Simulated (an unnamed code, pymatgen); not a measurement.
# SbP: calculated diffraction lines

Space group R-3m (no. 166), a = 3.9140 Å, c = 9.7398 Å.

```csv
site,atom,x,y,z
3b,Sb,2/3,1/3,5/6
3a,P,0,0,0
```

A made-up structure: cell and coordinates come from a PBEsol relaxation of a made-up starting structure.

Predict the lines for Co Kα (mean) X-rays, λ = 1.79026 Å, 5° to 90° (lines of intensity 1 or more), with isotropic B of 0.26 Å² (Sb) and 0.38 Å² (P).

```
2θ (°)   d (Å)      I  hkl
32.009  3.2466   17.6  003
32.475  3.2013   51.0  101
37.538  2.7821  100.0  012
53.826  1.9776   34.6  104
54.439  1.9570   33.4  110
64.011  1.6889    7.6  015
64.562  1.6760   14.9  113
64.837  1.6697    7.3  021
66.930  1.6233    5.9  006
68.005  1.6006   16.9  202
80.107  1.3910   10.8  024
88.122  1.2872    3.3  107
88.867  1.2786    3.2  205
89.612  1.2702    6.3  211
```

The strongest lines are 012 at 37.54°, 101 at 32.48° and 104 at 53.83°. These are simulated lines (pymatgen; kinematic powder X-ray diffraction, neutral independent atoms without anomalous dispersion, Lorentz-polarisation factor of an unpolarised beam without monochromator). In this Laue class inequivalent planes fall at the same angle; a line is named by one strong member, which may differ between radiations.

Intensity goes as |F|² × multiplicity × Lorentz-polarisation factor, with F = Σ f exp(−B s²) × Σ exp 2πi(hx + ky + lz) over the elements, s = sin θ/λ (f in electrons):

| hkl | s (Å⁻¹) | Sb: f·T × phase sum | P: f·T × phase sum | abs F | m | LP | I |
| --- | --- | --- | --- | --- | --- | --- | --- |
| 012 | 0.180 | 41.85 × (3.00) | 10.69 × (3.00) | 157.6 | 6 | 16.6 | 100.0 |
| 107 | 0.388 | 30.06 × (-3.00) | 7.22 × (3.00) | 68.5 | 6 | 2.9 | 3.3 |
| 015 | 0.296 | 34.81 × (-3.00) | 8.35 × (3.00) | 79.4 | 6 | 5.0 | 7.6 |

For 012, |F| is 100 % of what all atoms in phase would give; for 107 it is 61 %.

Q: Which lines appear with neutrons of λ = 2.52 Å between 5° and 120°, and how strong are they (lines of intensity 0.1 or more; isotropic B of 0.36 Å² (Sb) and 0.53 Å² (P))?

```
 2θ (°)   d (Å)      I  hkl
 46.356  3.2013    0.2  101
 53.860  2.7821  100.0  012
 79.158  1.9776   56.8  104
 80.158  1.9570   56.0  110
 96.496  1.6889    0.1  015
 97.488  1.6760    0.2  113
 97.984  1.6697    0.1  021
101.827  1.6233   15.2  006
103.846  1.6006   45.2  202
```

The strongest lines are 012 at 53.86°, 104 at 79.16° and 110 at 80.16°. These are simulated lines (pymatgen; kinematic powder neutron diffraction, constant wavelength, bound coherent scattering lengths of natural elements, Lorentz factor 1/(sin² θ cos θ), nuclear scattering alone). In this Laue class inequivalent planes fall at the same angle; a line is named by one strong member, which may differ between radiations.

Intensity goes as |F|² × multiplicity × Lorentz factor, with F = Σ b exp(−B s²) × Σ exp 2πi(hx + ky + lz) over the elements, s = sin θ/λ (b in fm):

| hkl | s (Å⁻¹) | Sb: b·T × phase sum | P: b·T × phase sum | abs F | m | L | I |
| --- | --- | --- | --- | --- | --- | --- | --- |
| 012 | 0.180 | 5.51 × (3.00) | 5.04 × (3.00) | 31.6 | 6 | 5.5 | 100.0 |
| 021 | 0.299 | 5.39 × (-3.00) | 4.89 × (3.00) | 1.5 | 6 | 2.7 | 0.1 |
| 101 | 0.156 | 5.52 × (-3.00) | 5.06 × (3.00) | 1.4 | 6 | 7.0 | 0.2 |

For 012, |F| is 100 % of what all atoms in phase would give; for 101 it is 4 %.

Scattering powers: Sb Z = 51, b = 5.57 fm and P Z = 15, b = 5.13 fm.

Wall times of the underlying runs (SbP), all on 4 threads of Arm Neoverse V1, shared host:

| program | run | level | atoms | k-mesh | cutoff | wall time |
| --- | --- | --- | --- | --- | --- | --- |
| pymatgen | X-ray powder pattern | – | – | – | – | 1.6 s |
| pymatgen | neutron powder pattern | – | – | – | – | 1.4 s |
| unnamed code | cell relaxation | PBEsol | 2 | 8×8×8 | 420 eV | 4.4 s |

[Logs are printed without paths, hosts, clocks, repeated set-up lines and the standing remarks that a program may print on its own settings, such as how far it seeks lower states.]

[A formula made up here can match a known compound.]
